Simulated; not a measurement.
**From LDA to G0W0: PtSSe/PtSSe (1T multilayer)**

Aim: the quasiparticle gap of PtSSe/PtSSe (1T multilayer), starting from LDA.

Calculated with an electronic-structure code; LDA, then G0W0 on it, plane waves, PAW.

### 1. The starting structure

The cell holds 6 atoms: 2 Pt, 2 S and 2 Se. Its edges and angles: a = 3.621 Å, b = 3.621 Å, c = 37.500 Å, α = 90.0°, β = 90.0°, γ = 120.0°. Regions: layer 1 (PtSSe), 3 atoms (1 Pt, 1 S and 1 Se); layer 2 (PtSSe), 3 atoms (1 Pt, 1 S and 1 Se). Vacuum lies along c.

The structure was relaxed with LDA. The runs that relaxed it are not among those shown. Spin-orbit coupling is left out unless a step names it. The Coulomb interaction is cut off across the vacuum.

The logs state that the PAW files were generated under PBE.

### 2. The LDA band structure

Levels along a band path and on the mesh show where this functional puts the band edges.

This step: DFT, LDA, plane waves, PAW; PAW set soft_1.

The input, input.yaml:

```yaml
crystal:
  lattice:
    - [3.6212747988, 0.0, 0.0]
    - [-1.8106373994, 3.1361159698, 0.0]
    - [0.0, 0.0, 37.5]
  atoms:
    - { symbol: Pt, position: [0.0, 0.0, 0.4401259127] }
    - { symbol: S, position: [0.3333333333, 0.6666666667, 0.4712004562] }
    - { symbol: Se, position: [0.6666666667, 0.3333333333, 0.4048897568] }
    - { symbol: Pt, position: [0.0, 0.0, 0.5635511415] }
    - { symbol: S, position: [0.3333333333, 0.6666666667, 0.5951102432] }
    - { symbol: Se, position: [0.6666666667, 0.3333333333, 0.5292651215] }
  periodic: [true, true, false]
kpoints:
  mp_grid: { grid: [6, 6, 1] }
  band_path:
    path:
      - [0, 0, 0]
      - [0.5, 0, 0]
      - [0.3333333333333, 0.3333333333333, 0]
      - [0, 0, 0]
    npoints: 10
hamiltonian:
  xc: lda
  pseudopotentials: { kind: paw, paw: { folder: soft_1 }, xc_functional: pbe }
scf:
  occupations: { method: fermi_dirac, width: 0.02 }
  n_extra_bands: 6
output:
  eigenvalues: true
  write_density: true
  write_potential: true
  elf: true
  volumetric_format: npy
```

Run with:

```console
> dft run input.yaml --threads 4 --pin off --max-ram 17510MiB --backend cpu --events-out ev --progress --plain --runs-dir out
```

Numbers of over 12 decimals in the logs are rounded to 6 here.

The log of the run:

```text
scf.n_extra_bands = 6 over 40 filled bands (N_el = 80.0): the run solves 46 bands
Engine: dft, aarch64-unknown-linux-gnu
Pseudopotentials: kind: paw
Pseudopotential: Pt, paw, valence charge 18, recommended cutoff 420 eV (normal), soft_1/Pt.paw
Pseudopotential: S, paw, valence charge 6, recommended cutoff 420 eV (normal), soft_1/S.paw
Pseudopotential: Se, paw, valence charge 16, recommended cutoff 420 eV (normal), soft_1/Se.paw
Functional definition: SPW92
  exchange = slater_x
  correlation = pw_c
Crystal: 6 atoms, lattice volume = 425.878 Å³
Basis set: ecut = 420 eV, 8225 PW (Γ)
Bands: 46, of which v1, the nominal top of the filled ones, is band 40 counted from 1 (39 counted from 0)
Symmetry: 6 space group operations
Space group: P3m1 (ITA 156), of the structure as read, at distance tolerance 7.5e-5 Å
k-points: 7 of 36 (time reversal used)
Non-local potential: Pt, projectors of the file, l = 0: 3, l = 1: 2, l = 2: 2, l = 3: 1
Non-local potential: S, projectors of the file, l = 0: 2, l = 1: 2, l = 2: 1
Non-local potential: Se, projectors of the file, l = 0: 2, l = 1: 2, l = 2: 3, l = 3: 1
PAW form: soft (Blöchl's): semilocal exchange-correlation on the pseudo side does not see the compensation charge
PAW frozen core: Pt, regenerated for the run's functional, and the local potential with it (the file was generated under x = pbe(κ = 0.804, μ = 0.219515), c = pbe(β = 0.066725))
PAW frozen core: S, regenerated for the run's functional, and the local potential with it (the file was generated under x = pbe(κ = 0.804, μ = 0.219515), c = pbe(β = 0.066725))
PAW frozen core: Se, regenerated for the run's functional, and the local potential with it (the file was generated under x = pbe(κ = 0.804, μ = 0.219515), c = pbe(β = 0.066725))
PAW one-centre angular grid: Pt, 590 points (default); XC on 64 Gauss nodes
PAW one-centre angular grid: S, 110 points (default); XC on 64 Gauss nodes
PAW one-centre angular grid: Se, 590 points (default); XC on 64 Gauss nodes
Initial density: superposition of atomic densities (neutral atoms: chi_scale 0, normalization atom)
Initial wavefunctions: pseudopotential atomic-orbital guess
Functional: x = slater, c = lda
SCF iter   1: F=—  HF=-37002.617899 eV  |F-HF|=—  |Δ(HF+E_count)|=         —  Δρ=4.66e-2  dr2=1.10e1  ethr=3.10e-3  ⟨swp⟩=16.9  Hψ=2197  notcnv=0
preconditioner: auto → Resta (q_TF=auto, 2.065 Å⁻¹)  ε∞=2.9  [insulator: Δε(μ)=1.215 eV  Ē_g=8.559 eV  σ=0.020 eV  W_gap=1.00  n_scr=54 (ndim 8)  ℏωp=11.9 eV  f_vac=0.717  D(μ)=0.00/eV (n_scr^D=0)  ε∞_Penn≈2.9  vacuum switching on, ρ_ref=5.3e-3 e/Å³]
SCF iter   2: F=—  HF=-37001.350988 eV  |F-HF|=—  |Δ(HF+E_count)|=    1.27e0  Δρ=2.46e-2  dr2=9.59e0  ethr=3.10e-3  ⟨swp⟩=4.6  Hψ=915  notcnv=0  defer=14
preconditioner: auto → LDOS  [insulator: Δε(μ)=0.258 eV  Ē_g=8.632 eV  σ=0.020 eV  W_gap=0.51  n_scr=54 (ndim 8)  ℏωp=11.9 eV  f_vac=0.719  D(μ)=1.44/eV (n_scr^D=8)  ε∞_Penn≈2.9  β→1.0]
SCF iter   3: F=—  HF=-37000.430374 eV  |F-HF|=—  |Δ(HF+E_count)|=   9.21e-1  Δρ=5.85e-3  dr2=1.46e-1  ethr=3.10e-3  ⟨swp⟩=4.0  Hψ=681  notcnv=0  defer=10
SCF iter   4: F=—  HF=-37000.456629 eV  |F-HF|=—  |Δ(HF+E_count)|=   2.63e-2  Δρ=4.25e-3  dr2=4.24e-1  ethr=1.83e-4  ⟨swp⟩=4.6  Hψ=852  notcnv=0  defer=11
SCF iter   5: F=—  HF=-37000.426331 eV  |F-HF|=—  |Δ(HF+E_count)|=   3.03e-2  Δρ=1.61e-3  dr2=9.65e-2  ethr=1.83e-4  ⟨swp⟩=4.0  Hψ=629  notcnv=0  defer=12
SCF iter   6: F=—  HF=-37000.416077 eV  |F-HF|=—  |Δ(HF+E_count)|=   1.03e-2  Δρ=4.13e-4  dr2=3.53e-3  ethr=1.21e-4  ⟨swp⟩=3.3  Hψ=422  notcnv=0  defer=12
SCF iter   7: F=—  HF=-37000.416779 eV  |F-HF|=—  |Δ(HF+E_count)|=   7.02e-4  Δρ=2.45e-4  dr2=1.53e-3  ethr=4.41e-6  ⟨swp⟩=3.0  Hψ=694  notcnv=0  defer=12
SCF iter   8: F=—  HF=-37000.416669 eV  |F-HF|=—  |Δ(HF+E_count)|=   1.10e-4  Δρ=9.55e-5  dr2=3.41e-5  ethr=1.92e-6  ⟨swp⟩=2.3  Hψ=465  notcnv=0  defer=12
SCF iter   9: F=—  HF=-37000.416924 eV  |F-HF|=—  |Δ(HF+E_count)|=   2.55e-4  Δρ=3.81e-5  dr2=1.49e-5  ethr=4.26e-8  ⟨swp⟩=3.4  Hψ=746  notcnv=0  defer=12
SCF iter  10: F=—  HF=-37000.416924 eV  |F-HF|=—  |Δ(HF+E_count)|=   9.04e-8  Δρ=1.87e-5  dr2=5.08e-6  ethr=1.87e-8  ⟨swp⟩=3.1  Hψ=579  notcnv=0  defer=12
SCF iter  11: F=—  HF=-37000.416924 eV  |F-HF|=—  |Δ(HF+E_count)|=   1.17e-7  Δρ=8.47e-6  dr2=3.41e-7  ethr=6.35e-9  ⟨swp⟩=2.7  Hψ=498  notcnv=0  defer=12
SCF iter  12: F=-37000.416924 eV  HF=-37000.416924 eV  |F-HF|=4.81e-9  |Δ(HF+E_count)|=   1.13e-7  Δρ=2.30e-6  dr2=1.53e-8  ethr=1.25e-10  ⟨swp⟩=18.3  Hψ=1222  notcnv=0
SCF 1 converged in 12 iterations: F = -37000.416924 eV  dr2 = 1.53e-8
  greatest PAW one-centre occupation: 1.000 electrons in one spin orbital (limit 2), on the Se atom at site 5 (counted from 0), in its partial waves of l = 2
NSCF: frozen V_eff on 31 k-points
WARN: The output density's exchange-correlation potential varies sharply where the density is thin. Do not read a vacuum level from v_tot or v_xc, or from such a field of the output density. On a cell that repeats whose density bears no net charge and no dipole along the vacuum's axis use v_es (v_loc + v_h of the components); under efield.dipole_correction with no amplitude use v_es + v_field, which holds any externa [...]
SCF converged after 12 iterations
Free energy (F): -37000.416924 eV
Harris-Foulkes:  -37000.416924 eV  (|F-HF|=4.81e-9)
Internal energy: -37000.416924 eV  (E = F + TS)
E sigma→0 (E₀):  -37000.416924 eV
Entropy (-TS):   -0.000000 eV (-0.000 meV/atom)
Fermi energy:    -5.273000 eV
--- Per-component energies (eV) ---
  E_band       = -2698.734135
  E_kinetic    = 1629.303189
  E_local      = -339729.408265  (includes V_loc(G=0)·N_el)
  E_nonlocal   = -207.229451
  E_hartree    = 168779.017579
  E_xc         = -809.041143
  E_vxc        = -890.686198  (∫ρ·V_xc dr)
  E_paw        = -23659.665279  (= ΣΔE_a)
  E_vpaw       = -1058.752693  (= ΣTr[D̂ρ^β])
  E_aug_tail   = 0.001494  (compensation charges beyond the density's cutoff)
  E_ewald      = 156990.936021
  E_core_change = 5.668931  (= ΣΔE_core)
  E_smearing   = -0.000000  (= −TS)
  E_closure    = -0.000000  (closes the sum)
  Σ components = -37000.416924   (vs F -37000.416924, Δ=0.00e0)
--- Band table (eV; the first three rows and the last of 7) ---
  k-point 0: bands = [... 36 lower, -6.8343, -6.3079, -6.3079, -5.5160, -3.5453, -3.5453, -2.7860, -2.7860, ... 2 higher]
  k-point 1: bands = [... 36 lower, -6.8347, -6.2954, -6.1614, -5.6254, -4.3330, -3.9425, -3.9053, -3.0627, ... 2 higher]
  k-point 2: bands = [... 36 lower, -7.4080, -7.1582, -7.0110, -6.1701, -4.7148, -4.0254, -3.6493, -3.0592, ... 2 higher]
  k-point 6: bands = [... 36 lower, -7.6010, -7.4744, -7.1338, -6.7514, -5.0167, -4.4733, -3.6066, -3.2846, ... 2 higher]
```

The job ended after 12 s (4 threads of Arm Neoverse V2, shared host; peak memory 0.93 GiB).

Numbers from this step:

| Quantity | Value |
| --- | --- |
| filled bands | 40 |
| gap | 0.2410 eV |
| valence top at | k = (0.067, 0.067, 0.000) |
| conduction bottom at | K |
| least direct gap | 0.8451 eV |
| cell height | 37.5 Å |
| thickness between outer atoms | 7.133 Å |
| ionisation potential (top face) | 5.765 eV |
| electron affinity (top face) | 5.524 eV |

Over mesh and path the gap is 0.241 eV, from k = (0.067, 0.067, 0.000) to k = (0.333, 0.333, 0.000). The least direct gap found is 0.845 eV, at k = (0.100, 0.100, 0.000). The program's warnings for this run: xc potential rough in thin density.

Electronic bands along the path, in eV, zero at the top of the highest nominally filled band:

| point | band 37 | band 38 | band 39 | band 40 | band 41 | band 42 | band 43 | band 44 |
| --- | --- | --- | --- | --- | --- | --- | --- | --- |
| Γ | -1.58 | -1.05 | -1.05 | -0.26 | 1.71 | 1.71 | 2.47 | 2.47 |
| halfway | -1.75 | -1.31 | -1.27 | -0.68 | 0.35 | 1.20 | 1.49 | 2.12 |
| M | -3.07 | -2.83 | -2.56 | -1.66 | 1.20 | 1.34 | 1.92 | 2.37 |
| halfway | -2.72 | -2.42 | -1.79 | -1.51 | 0.84 | 0.94 | 1.55 | 2.11 |
| K | -2.34 | -2.22 | -1.88 | -1.49 | 0.24 | 0.78 | 1.65 | 1.97 |
| halfway | -1.70 | -1.58 | -1.20 | -0.71 | 0.55 | 0.87 | 1.24 | 1.96 |
| Γ | -1.58 | -1.05 | -1.05 | -0.26 | 1.71 | 1.71 | 2.47 | 2.47 |

ELF in the ca plane at fractional y = 0.000, with atoms of Pt within 0.2 Å of it. It is the smooth field of the valence electrons, not physical close to the nuclei.

Values, 5 rows by 16 columns, each cell a mean:
```
0.00 0.00 0.00 0.00 0.01 0.09 0.31 0.53 0.38 0.10 0.14 0.40 0.53 0.28 0.05 0.00
0.00 0.00 0.00 0.01 0.13 0.44 0.49 0.29 0.41 0.25 0.35 0.41 0.30 0.48 0.33 0.06
0.00 0.00 0.00 0.02 0.24 0.64 0.59 0.23 0.51 0.37 0.48 0.46 0.26 0.62 0.54 0.12
0.00 0.00 0.00 0.01 0.08 0.32 0.41 0.34 0.36 0.19 0.28 0.37 0.34 0.38 0.22 0.03
0.00 0.00 0.00 0.00 0.01 0.06 0.33 0.57 0.43 0.09 0.12 0.45 0.57 0.30 0.04 0.00
```
Columns run along c (16.0 Å, from fractional 0.24 to 0.67 of the cell), rows up along a (3.6 Å). Atoms in or near the plane, at fractional coordinates: Pt at (0.44, 0.00), Pt at (0.56, 0.00).

Valence density in the ca plane at fractional y = 0.000, with atoms of Pt within 0.2 Å of it. It is the smooth field of the valence electrons, not physical close to the nuclei.

Ten steps, logarithmic in the rise over the least value, from '0' (0 e/Å³) to '9' (11 e/Å³), each cell a mean:
```
00000000000000001258998521000136899742100000
00000000000000011235775321101124677532100000
00000000000000012233443322111223343332110000
00000000000000122332222332212233222232210000
00000000000000123332222332222333222233210000
00000000000000112333333322112233333332210000
00000000000000011234554321111223455432100000
00000000000000001247887421001135788642100000
00000000000000001258998521000136999852100000
```
Columns run along c (16.0 Å, from fractional 0.24 to 0.67 of the cell), rows up along a (3.6 Å). Atoms in or near the plane, at fractional coordinates: Pt at (0.44, 0.00), Pt at (0.56, 0.00).

### 3. The quasiparticle correction

G0W0 replaces the xc potential by a self-energy built once from the orbitals of the start. Levels are corrected in the window of bands that the input names, at points of the mesh.

This step: G0W0 on LDA, plane waves, PAW; PAW set soft_1.

input.yaml, the sections that differ from step 2:

```yaml
kpoints:
  mp_grid: { grid: [6, 6, 1] }
scf:
  occupations: { method: fixed }
  convergence: { dr2_threshold: 1.0e-10 }
gw:
  n_empty_bands: 506
  ecut_chi: 65.0
  qp_bands: [v2, c2]
  qp_kpoints: band_edges
  screening: { model: contour_deformation }
# crystal, hamiltonian: as in step 2
# output: removed
```

The log of the run:

```text
[...]
Crystal: 6 atoms, lattice volume = 425.878 Å³
Basis set: ecut = 420 eV, 8225 PW (Γ)
Bands: 48, of which v1, the nominal top of the filled ones, is band 40 counted from 1 (39 counted from 0)
Symmetry: 6 space group operations
[...]
k-points: 7 of 36 (time reversal used)
[...]
SCF iter   1: F=—  HF=-37002.612493 eV  |F-HF|=—  |Δ(HF+E_count)|=         —  Δρ=4.64e-2  dr2=1.09e1  ethr=3.10e-3  ⟨swp⟩=7.3  Hψ=1555  notcnv=0  defer=41
[...]
SCF iter  18: F=-37000.416924 eV  HF=-37000.416924 eV  |F-HF|=6.40e-10  |Δ(HF+E_count)|=  2.47e-10  Δρ=1.09e-7  dr2=7.38e-11  ethr=1.00e-12  ⟨swp⟩=23.7  Hψ=2484  notcnv=0
SCF 1 converged in 18 iterations: F = -37000.416924 eV  dr2 = 7.38e-11
[...]
NSCF: frozen V_eff on 7 k-points
G₀W₀ screening: q 1/7
[... further progress lines ...]
SCF converged after 18 iterations
Free energy (F): -37000.416924 eV
[...]
Internal energy: -37000.416924 eV  (E = F + TS)
E sigma→0 (E₀):  -37000.416924 eV
Fermi energy:    -5.516035 eV
[...]
--- Band table (eV; the first three rows and the last of 7) ---
  k-point 0: bands = [... 36 lower, -6.8344, -6.3080, -6.3080, -5.5160, -3.5454, -3.5454, -2.7861, -2.7861, ... 4 higher]
  k-point 1: bands = [... 36 lower, -6.8347, -6.2955, -6.1614, -5.6254, -4.3330, -3.9426, -3.9053, -3.0627, ... 4 higher]
  k-point 2: bands = [... 36 lower, -7.4081, -7.1583, -7.0110, -6.1701, -4.7149, -4.0255, -3.6494, -3.0593, ... 4 higher]
  k-point 6: bands = [... 36 lower, -7.6011, -7.4745, -7.1339, -6.7514, -5.0167, -4.4734, -3.6066, -3.2846, ... 4 higher]
  ° read free of the cell's end (the report's vacuum.weakly_bound_levels)
--- G₀W₀: contour deformation, 8 samples at zero and on the imaginary axis and 2 off it, 36 q-points, 506 empty bands' worth ---
  eigenvalues of the whole cell's RPA ε∞ on this k-mesh (on a slab, of 1 + 4πα/V) = 1.2377, 6.3383, 6.3383; static W/v taken at q = 0 is 0.340969
  bands read: the sum over 546 bands ends inside a degenerate multiplet in 1 slot, whose members it reads at an even weight; the widest, k=0: bands 546 to 547 (counted from 1) at 1/2 each
  gw.qp_kpoints: band_edges: 6 of 7 stored k-points solved, in 1 pass; an edge of the gap read off the rows below is read off those points alone
    valence top: of the k-points left out ik 3 came nearest to being solved in a further pass, in band 40 (counted from 1, as in the quasiparticle table): it holds the edge there only if its correction is more favourable than any solved in that band by at least 1.380 eV; those differ by 0.156 eV
    conduction bottom: of the k-points left out ik 3 came nearest to being solved in a further pass, in band 41 (counted from 1, as in the quasiparticle table): it holds the edge there only if its correction is more favourable than any solved in that band by at least 0.915 eV; those differ by 0.053 eV
    ik  band        ε_KS         Σx   Σc(E_QP)       V_xc       Z   E_QP_lin       E_QP  E_QP is
     0    39     -6.3080   -18.1504     1.5311   -16.6973  0.7167    -6.2302    -6.2300  root
     0    40     -5.5160   -16.9465     0.6650   -16.4438  0.7247    -5.3544    -5.3538  root
     0    41     -3.5454   -17.0888    -2.8323   -20.6334  0.7040    -2.8144    -2.8330  root
     0    42     -3.5454   -17.0888    -2.8323   -20.6334  0.7040    -2.8144    -2.8330  root
     1    39     -6.1614   -20.2106     2.1816   -18.0527  0.7007    -6.1377    -6.1377  root
     1    40     -5.6254   -19.8812     1.1765   -18.8914  0.7244    -5.4395    -5.4386  root
     1    41     -4.3330   -16.7522    -2.5445   -19.9596  0.7220    -3.6504    -3.6702  root
     1    42     -3.9426   -16.4992    -2.8281   -20.0285  0.7102    -3.2198    -3.2413  root
     2    39     -7.0110   -22.0419     2.6023   -19.4926  0.7051    -6.9580    -6.9580  root
     2    40     -6.1701   -19.4331     1.7594   -17.7388  0.7111    -6.1052    -6.1051  root
     2    41     -4.7149   -17.4965    -2.6869   -20.8991  0.7222    -3.9752    -3.9992  root
     2    42     -4.0255   -16.5732    -2.9534   -20.2358  0.7068    -3.2957    -3.3163  root
     4    39     -6.4575   -21.9952     2.4748   -19.5785  0.7007    -6.3996    -6.3993  root
     4    40     -5.9714   -20.2427     1.7474   -18.6002  0.7172    -5.8668    -5.8665  root
     4    41     -4.7077   -16.6402    -2.7623   -20.1171  0.7241    -3.9699    -3.9931  root
     4    42     -4.3926   -16.4111    -2.8560   -19.9608  0.7193    -3.6761    -3.6990  root
     5    39     -7.0698   -23.1559     2.9845   -20.2107  0.6907    -7.0306    -7.0305  root
     5    40     -6.4579   -22.1133     2.4332   -19.7479  0.7080    -6.3903    -6.3900  root
     5    41     -4.6298   -17.1106    -2.8464   -20.6693  0.7198    -3.8935    -3.9176  root
     5    42     -4.1661   -16.8526    -3.1764   -20.7589  0.7071    -3.4116    -3.4362  root
     6    39     -7.1339   -24.3241     3.1262   -21.2572  0.7011    -7.0746    -7.0744  root
     6    40     -6.7514   -24.6133     3.3051   -21.3385  0.6881    -6.7212    -6.7211  root
     6    41     -5.0167   -16.9132    -2.8407   -20.4589  0.7228    -4.2910    -4.3118  root
     6    42     -4.4734   -17.3805    -2.9820   -21.1222  0.7192    -3.6846    -3.7136  root
```

It took 11 min on 4 threads; peak memory 6.1 GiB; 41 min of CPU time.

This step gave:

```yaml
bands_summed: 546
plane_waves_in_the_screening_matrix: 535
q_points_in_the_mesh: 36
g0w0_gap_over_the_corrected_points: 1.042 eV
k_of_the_valence_top: 0, 0, 0
k_of_the_conduction_bottom: 0.3333, 0.3333, 0
starting_gap_on_the_mesh: 0.4993 eV
z_at_the_valence_top: 0.7247
z_at_the_conduction_bottom: 0.7228
least_direct_g0w0_gap_over_the_corrected_points: 1.768 eV
```

Over 6 of 7 irreducible mesh points the G0W0 gap is 1.042 eV, from k = Γ to k = (0.333, 0.333, 0.000). The LDA gap of this run on the mesh is 0.499 eV. The two states that bound the G0W0 gap lie that far apart at the start, so the correction of the gap is 1.042 − 0.499 = +0.543 eV. The start of this run differs from the step before in occupations. The program's warnings for this run: metallic iterate.

Labels follow the order of the start: v1 is the top filled band, c1 the lowest empty one; levels that stay degenerate share a row, the window can cut a multiplet, doubted levels are not marked in this list, bands outside the window were not corrected, and the list may be a part of the corrected levels. The levels before and after the correction (eV, zero at the valence-band top of each column):

|  | conduction bottom | valence top |
| --- | --- | --- |
| Kohn-Sham | 0.50 | 0.00 |
| G0W0 | 1.04 | 0.00 |

|  | level | occupation | energy (eV) |
| --- | --- | --- | --- |
| Kohn-Sham | Γ v2 | 2 | -0.792 |
| Kohn-Sham | Γ v1 | 2 | 0.000 |
| Kohn-Sham | Γ c1-c2 | 0 | 1.971 |
| Kohn-Sham | (0.333 0.333 0) v2 | 2 | -1.618 |
| Kohn-Sham | (0.333 0.333 0) v1 | 2 | -1.235 |
| Kohn-Sham | (0.333 0.333 0) c1 | 0 | 0.499 |
| Kohn-Sham | (0.333 0.333 0) c2 | 0 | 1.043 |
| G0W0 | Γ v2 | 2 | -0.876 |
| G0W0 | Γ v1 | 2 | 0.000 |
| G0W0 | Γ c1-c2 | 0 | 2.521 |
| G0W0 | (0.333 0.333 0) v2 | 2 | -1.721 |
| G0W0 | (0.333 0.333 0) v1 | 2 | -1.367 |
| G0W0 | (0.333 0.333 0) c1 | 0 | 1.042 |
| G0W0 | (0.333 0.333 0) c2 | 0 | 1.640 |

The parts of the quasiparticle energy for the two states that bound the G0W0 gap, in eV on the run's own scale (QP = start + Σx + Σc − Vxc, with Σc at the quasiparticle energy):

| edge | k | band | start | Σx | Σc | Vxc | Z | QP |
| --- | --- | --- | --- | --- | --- | --- | --- | --- |
| valence top | Γ | 40 | −5.516 | −16.947 | 0.665 | −16.444 | 0.725 | −5.354 |
| conduction bottom | (0.333, 0.333, 0.000) | 41 | −5.017 | −16.913 | −2.841 | −20.459 | 0.723 | −4.312 |

[end of part 1 of 2]

[Paths, hosts, dates, memory and timing lines, banners, echoed tables and standing remarks are left out of the program output.]

[Logs are printed without paths, hosts, clocks, repeated set-up lines and the standing remarks that a program may print on its own settings, such as how far it seeks lower states.]

[Runs of the session that timed out or met a known fault of the program may be left out.]

[Cells called generated may have been cut or substituted from an entry of the Crystallography Open Database or the Materials Project.]

[Hosts, paths, dates, database ids (printed as entryN), source tags and the programs' standing remarks are cut or masked in the printed files.]
